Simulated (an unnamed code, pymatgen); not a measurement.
# Indexing a powder pattern

A single-phase powder gives the lines below with Cu Kα (mean) X-rays, λ = 1.54184 Å. Its formula is RuK0.85Cl6.

The pattern is calculated, not measured: kinematic powder X-ray diffraction, neutral independent atoms without anomalous dispersion, Lorentz-polarisation factor of an unpolarised beam without monochromator (pymatgen; no thermal factor). In this Laue class inequivalent planes fall at the same angle; a line is named by one strong member, which may differ between radiations. Listed are lines of intensity 0.1 or more between 0° and 50°.

```csv
2θ (°),d (Å),I
15.575,5.6896,78.8
19.705,4.5053,56.4
24.261,3.6686,31.9
25.214,3.5320,48.6
31.447,2.8448,2.1
32.204,2.7796,7.7
32.306,2.7711,8.0
34.481,2.6011,1.0
37.386,2.4054,100.0
38.127,2.3604,10.8
40.026,2.2526,19.4
43.194,2.0945,18.1
45.147,2.0083,3.3
47.356,1.9196,3.1
47.969,1.8965,20.9
49.704,1.8343,2.1
```

Q: What are the crystal system, the lattice parameters and the possible space groups?

The lines index on hexagonal axes, where 1/d² = 4(h² + hk + k²)/(3a²) + l²/c². Least squares over the listed lines gives 4/(3a²) = 0.016422 and 1/c² = 0.014470 Å⁻².

| 2θ (°) | 1/d² obs | hkl | 1/d² calc |
| --- | --- | --- | --- |
| 15.575 | 0.03089 | 101 | 0.03089 |
| 19.705 | 0.04927 | 110 | 0.04927 |
| 24.261 | 0.07430 | 012 | 0.07430 |
| 25.214 | 0.08016 | 021 | 0.08016 |
| 31.447 | 0.12357 | 202 | 0.12357 |
| 32.204 | 0.12943 | 211 | 0.12943 |
| 32.306 | 0.13023 | 003 | 0.13023 |
| 34.481 | 0.14780 | 300 | 0.14780 |
| 37.386 | 0.17283 | 122 | 0.17284 |
| 38.127 | 0.17950 | 113 | 0.17949 |
| 40.026 | 0.19707 | 220 | 0.19707 |
| 43.194 | 0.22796 | 131 | 0.22796 |
| 45.147 | 0.24794 | 104 | 0.24794 |
| 47.356 | 0.27137 | 312 | 0.27137 |
| 47.969 | 0.27802 | 033 | 0.27803 |
| 49.704 | 0.29720 | 024 | 0.29720 |

Cell: a = 9.0105 Å, c = 8.3133 Å; volume 584.5 Å³.

All indices obey -h+k+l=3n, so the lattice is rhombohedrally centred (R). The space group sets no further condition on zones or rows. Absences alone leave R3, R-3, R32, R3m and R-3m; intensities must choose among them.

In the model, 3 formula units of RuK0.85Cl6 fill the cell, 24.4 Å³ a site, density 2.96 g/cm³.

Structure used (RuK₀.₈₅Cl₆, R-3m (no. 166)):

```
site  atom       x       y       z  occupancy
  3a    Ru       0       0       0          1
  3b     K       0       0     1/2       0.85
 18h    Cl  0.4279  0.2140  0.4925          1
```

The structure is made up (other elements in a known structure type) and was relaxed with DFT (PBEsol) in that symmetry; it need not be stable. For this simulation it was changed by hand, without relaxation: 0.15 of the K site 2 is left empty.

Wall times of the underlying runs (KRuCl6), all on 4 threads of Arm Neoverse V1, shared host:

| program | run | level | atoms | k-mesh | cutoff | wall time |
| --- | --- | --- | --- | --- | --- | --- |
| pymatgen | X-ray powder pattern | – | – | – | – | 1.5 s |
| unnamed code | cell relaxation | PBEsol | 8 | 5×5×5 | 420 eV | 29 s |

[Logs are printed without paths, hosts, clocks, repeated set-up lines and the standing remarks that a program may print on its own settings, such as how far it seeks lower states.]

[A formula made up here can match a known compound.]
